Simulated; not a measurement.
# What other settings do to the phonons of TiC (model cell, started as wurtzite)

Which inputs matter for the phonons of TiC (model cell, started as wurtzite), and which break the run?

Program: an electronic-structure code. Level of theory: DFT PBEsol, scalar-relativistic, plane waves, PAW. Results are calculated unless marked as measured.

Most raw output is cut from this account.

The structure was built from a prototype and need not be the compound's stable phase.

### Step 1. Starting point

Symmetry: P6_3/mmc, No. 194, hexagonal system. Conventional cell: a = 3.583 Å, b = 3.583 Å, c = 4.250 Å, α = 90.00°, β = 90.00°, γ = 120.00°. Nearest to Ti lie 5 C at 2.07 to 2.12 Å. Nearest to C lie 5 Ti at 2.07 to 2.12 Å. Farther neighbours are not listed.

Structure file:

```cif
data_structure
_symmetry_space_group_name_H-M 'P6_3/mmc'
_symmetry_Int_Tables_number 194
_cell_length_a 3.5825
_cell_length_b 3.5825
_cell_length_c 4.2497
_cell_angle_alpha 90.000
_cell_angle_beta 90.000
_cell_angle_gamma 120.000
_cell_volume 47.24
loop_
_atom_site_label
_atom_site_type_symbol
_atom_site_symmetry_multiplicity
_atom_site_Wyckoff_symbol
_atom_site_fract_x
_atom_site_fract_y
_atom_site_fract_z
_atom_site_occupancy
Ti1 Ti 2 d 0.33333 0.66667 0.75000 1
C1 C 2 c 0.33333 0.66667 0.25000 1
```

### Step 2. Modes at Γ

The cell comes from relaxations at this level that are not shown. The zone centre comes first: it holds the modes that light can see, as far as symmetry allows. No field response is asked, since the mesh shows no gap.

File input.yaml:

```yaml
crystal:
  lattice:
    - [3.5825176278, 0.0, 0.0]
    - [-1.7912588139, 3.1025512751, 0.0]
    - [0.0, 0.0, 4.2497267574]
  atoms:
    - { symbol: Ti, position: [0.3333333333, 0.6666666667, -0.0625] }
    - { symbol: Ti, position: [0.6666666667, 0.3333333333, 0.4375] }
    - { symbol: C, position: [0.3333333333, 0.6666666667, 0.4375] }
    - { symbol: C, position: [0.6666666667, 0.3333333333, 0.9375] }
kpoints:
  mp_grid: { grid: [12, 12, 10] }
hamiltonian:
  xc: pbesol
scf:
  occupations: { method: methfessel_paxton, width: 0.15 }
output:
  eigenvalues: true
phonons:
  method: dfpt
```

On the command line:

```sh
> dft run input.yaml --threads 4 --pin off --max-ram 7168MiB --backend cpu --events-out ev --progress --plain --runs-dir out
```

It took 25 s on 4 threads of Arm Neoverse V2, shared host; peak memory 1.1 GiB.

Numbers from this step:

```
volume per atom                                         : 11.81 Å³
gap on the k-mesh                                       : 0 eV
sum-rule residual before enforcement                    : 1.27e-5 eV/Å²
point group                                             : 6/mmm
highest optical mode at the zone centre (no LO-TO term) : 613.0 cm⁻¹
lowest optical zone-centre mode                         : 276.4 cm⁻¹
```

Patterns of degenerate modes are one choice out of their space. Modes at Γ, with each element's share of the kinetic energy:

```
mode  frequency (cm⁻¹)  symmetry  Ti %  C %
   1               0.0  acoustic    80   20
   2               0.0  acoustic    80   20
   3               0.0  acoustic    80   20
   4             276.4       A2u    20   80
   5             316.1       E2g    95    5
   6             316.1       E2g    95    5
   7             391.5       B1g   100    0
   8             576.8       E2g     5   95
   9             576.8       E2g     5   95
  10             591.2       B1g     0  100
  11             613.0       E1u    20   80
  12             613.0       E1u    20   80
```

Displacements in mode 4 (276.4 cm⁻¹), the largest set to 1:
```
Ti1  0.00  0.00 -0.25
Ti2  0.00  0.00 -0.25
C3   0.00  0.00  1.00
C4   0.00  0.00  1.00
```

Displacements in mode 6 (316.1 cm⁻¹), the largest set to 1:
```
Ti1  1.00  0.00  0.00
Ti2 -1.00  0.00  0.00
C3  -0.45  0.00  0.00
C4   0.45  0.00  0.00
```

Before it was imposed, the acoustic sum rule was missed by 1.3e-5 eV/Å². Small misses are needed for a sound result but don't prove that mesh and cutoff are converged. The lowest optical mode is real, 276 cm⁻¹.

### Step 3. The dispersion

Stability and thermal properties need the whole zone. Linear response on a 3×3×2 q mesh gives force constants as far as a supercell of that size would.

input.yaml: that of step 2 with these lines changed.

```diff
@@ -20 +20,9 @@
   method: dfpt
+  qmesh: [3, 3, 2]
+  temperatures: { t_max: 1000, t_step: 50 }
+  qpath:
+    path:
+      - [[0.0, 0.0, 0.0], [0.5, 0.0, 0.0], [0.33333333, 0.33333333, 0.0], [0.0, 0.0, 0.0], [0.0, 0.0, 0.5], [0.5, 0.0, 0.5], [0.33333333, 0.33333333, 0.5], [0.0, 0.0, 0.5]]
+      - [[0.5, 0.0, 0.5], [0.5, 0.0, 0.0]]
+      - [[0.33333333, 0.33333333, 0.5], [0.33333333, 0.33333333, 0.0]]
+    npoints: 10
```

Run time: 3.2 min. Hardware: 4 threads; peak memory 1.4 GiB; 12 min of CPU time.

Numbers from this step:

* sum-rule residual before enforcement: 1.36e-5 eV/Å²
* lowest frequency on the path: 0 cm⁻¹
* highest frequency on the path or at a solved wavevector: 708.4 cm⁻¹
* mean frequency: 441.1 cm⁻¹
* Debye temperature (second moment): 880 K
* logarithmic mean frequency: 398 cm⁻¹
* lowest mode on the q mesh (acoustic modes at Γ apart): 80.89 cm⁻¹
* zero-point energy per atom: 82.03 meV
* heat capacity at 300 K: 17.17 J/(mol atoms K)
* vibrational entropy at 300 K: 13.38 J/(mol atoms K)

Frequencies (cm⁻¹) solved at each irreducible wavevector; negative means imaginary. Frequencies by wavevector, by row:

```
q in reciprocal lattice units  star  mode 1  mode 2  mode 3  mode 4  mode 10  mode 11  mode 12
                        0 0 0     1       0       0       0   276.4    591.2      613      613
                     0 0 -0.5     1   215.7   215.7   215.7   215.7      590    644.9    644.9
                   0 0.3333 0     6    80.9   193.9   261.4   335.8    584.7    627.1    667.3
                0 0.3333 -0.5     6   242.4   242.4   249.5   249.5    576.9    697.7    697.7
              0.3333 0.3333 0     2   203.8   295.1   295.1   334.6    610.4    645.6    645.6
           0.3333 0.3333 -0.5     2     257     257   293.2   293.2    584.9    702.4    702.4
```

Symmetry leaves 6 wavevectors to solve. The lowest mode among them, the acoustic zeros apart, lies at q = (0, 0.333, 0) and is real, 80.9 cm⁻¹.

### Step 4. Test: a key typed from memory

The change under test: a key typed from memory. Against the base run the input also has no q mesh and a cap on SCF iterations.

input.yaml, the sections that differ from step 3:

```yaml
scf:
  occupations: { method: methfessel_paxton, width: 0.15 }
  max_iter: 50
phonons:
  method: dfpt
  nq: [2, 2, 2]
# crystal, kpoints, hamiltonian, output: as in step 3
```

The job ended after 0.02 s (4 threads; peak memory 0.022 GiB).

The program refused the input before any cycle.

The program's message: “Error: YAML parse error: error: line 22 column 3: unknown field `nq`, expected one of method, supercell, amplitude, qpath, qmesh, interpolated_qmesh, qpoints, eigenvectors, temperatures, dr2_threshold …”

A key was misspelt on purpose.

### Step 5. Test: response accuracy low

The change under test: response accuracy low. The key sets when the response loops end. Against the base run the input also has a 2×2×2 q mesh.

input.yaml, the sections that differ from step 4:

```yaml
scf:
  occupations: { method: methfessel_paxton, width: 0.15 }
phonons:
  method: dfpt
  qmesh: [2, 2, 2]
  temperatures: { t_max: 1000, t_step: 50 }
  qpath:
    path:
      - [[0.0, 0.0, 0.0], [0.5, 0.0, 0.0], [0.33333333, 0.33333333, 0.0], [0.0, 0.0, 0.0], [0.0, 0.0, 0.5], [0.5, 0.0, 0.5], [0.33333333, 0.33333333, 0.5], [0.0, 0.0, 0.5]]
      - [[0.5, 0.0, 0.5], [0.5, 0.0, 0.0]]
      - [[0.33333333, 0.33333333, 0.5], [0.33333333, 0.33333333, 0.0]]
    npoints: 10
  response_accuracy: low
# crystal, kpoints, hamiltonian, output: as in step 4
```

Elapsed: 92 s, on 4 threads; peak memory 0.95 GiB.

Numbers from this step:

* sum-rule residual before enforcement: 2.26e-5 eV/Å²
* highest frequency on the path or at a solved wavevector: 703.0 cm⁻¹
* mean frequency: 440 cm⁻¹
* Debye temperature (second moment): 876 K
* logarithmic mean frequency: 398.8 cm⁻¹
* lowest mode on the q mesh (acoustic modes at Γ apart): 97.03 cm⁻¹
* zero-point energy per atom: 81.82 meV
* heat capacity at 300 K: 17.20 J/(mol atoms K)
* vibrational entropy at 300 K: 13.29 J/(mol atoms K)

Frequencies (cm⁻¹) solved at each irreducible wavevector; negative means imaginary. Frequencies by wavevector, by row:

```
q in reciprocal lattice units  star  mode 1  mode 2  mode 3  mode 4  mode 10  mode 11  mode 12
                        0 0 0     1       0       0       0   276.4    591.2      613      613
                     0 0 -0.5     1   215.7   215.7   215.7   215.7      590    644.9    644.9
                     0 -0.5 0     3      97   243.5   327.7   334.5    578.8    632.8    662.6
                  0 -0.5 -0.5     3   253.1   253.1   264.6   264.6    570.7      703      703
```

Patterns of degenerate modes are one choice out of their space. Modes at Γ, with each element's share of the kinetic energy:

(Unchanged from step 2.)

With response accuracy low the modes at Γ move by less than 0.1 cm⁻¹.

### Step 6. Test: listed wavevectors

The change under test: listed wavevectors. Wavevectors can be solved one by one, with no interpolation.

input.yaml, the sections that differ from step 5:

```yaml
phonons:
  method: dfpt
  qpoints: [[0.5, 0, 0], [0.5, 0.5, 0], [0.25, 0, 0]]
# crystal, kpoints, hamiltonian, scf, output: as in step 5
```

Run time: 2.2 min. Hardware: 4 threads; peak memory 2.2 GiB.

This step gave:

| Property | Result |
| --- | --- |
| sum-rule residual before enforcement | 1.36e-5 eV/Å² |

Frequencies (cm⁻¹) solved at each listed wavevector; negative means imaginary. Points related by symmetry give equal rows. Frequencies by wavevector, by row:

```
q in reciprocal lattice units  mode 1  mode 2  mode 3  mode 4  mode 10  mode 11  mode 12
                      0.5 0 0      97   243.5   327.7   334.5    578.8    632.8    662.6
                    0.5 0.5 0      97   243.5   327.7   334.5    578.8    632.8    662.6
                     0.25 0 0    63.3   150.7   203.7   328.4    594.6      618    665.6
```

Patterns of degenerate modes are one choice out of their space. Modes at Γ, with each element's share of the kinetic energy:

(Unchanged from step 2.)

Solved one by one, the lowest modes are 97.0 cm⁻¹ at q = (0.5, 0, 0), 97.0 cm⁻¹ at q = (0.5, 0.5, 0) and 63.3 cm⁻¹ at q = (0.25, 0, 0).

### Step 7. What came out

```
highest optical mode at the zone centre (no LO-TO term), base                  : 613 cm⁻¹
lowest optical zone-centre mode, base                                          : 276 cm⁻¹
highest optical mode at the zone centre (no LO-TO term), response accuracy low : 613 cm⁻¹
lowest optical zone-centre mode, response accuracy low                         : 276 cm⁻¹
highest optical mode at the zone centre (no LO-TO term), listed wavevectors    : 613 cm⁻¹
lowest optical zone-centre mode, listed wavevectors                            : 276 cm⁻¹
```

With a key typed from memory the run was refused at the start: a misspelt key. With response accuracy low the modes at Γ move by less than 0.1 cm⁻¹. Solved one by one, the lowest modes are 97.0 cm⁻¹ at q = (0.5, 0, 0), 97.0 cm⁻¹ at q = (0.5, 0.5, 0) and 63.3 cm⁻¹ at q = (0.25, 0, 0). The q mesh stands for a supercell only 8.5 Å across, so branches between the solved wavevectors are rough. The relaxed cell left the space group of the starting entry, even within 0.1 Å, so it may not be the phase that the entry, or a measurement on it, describes. With no gap, or one that is small against the smearing, the frequencies hang on the k mesh and the smearing, most of all near Kohn anomalies. The starting cell was built on a prototype and not taken from a measurement, so the phase need not exist. These are harmonic frequencies at zero temperature: anharmonic shifts, linewidths and thermal expansion are left out.

[Logs are printed without paths, hosts, clocks, repeated set-up lines and the standing remarks that a program may print on its own settings, such as how far it seeks lower states.]

[Hosts, paths, dates, database ids (printed as entryN), source tags and the programs' standing remarks are cut or masked in the printed files.]
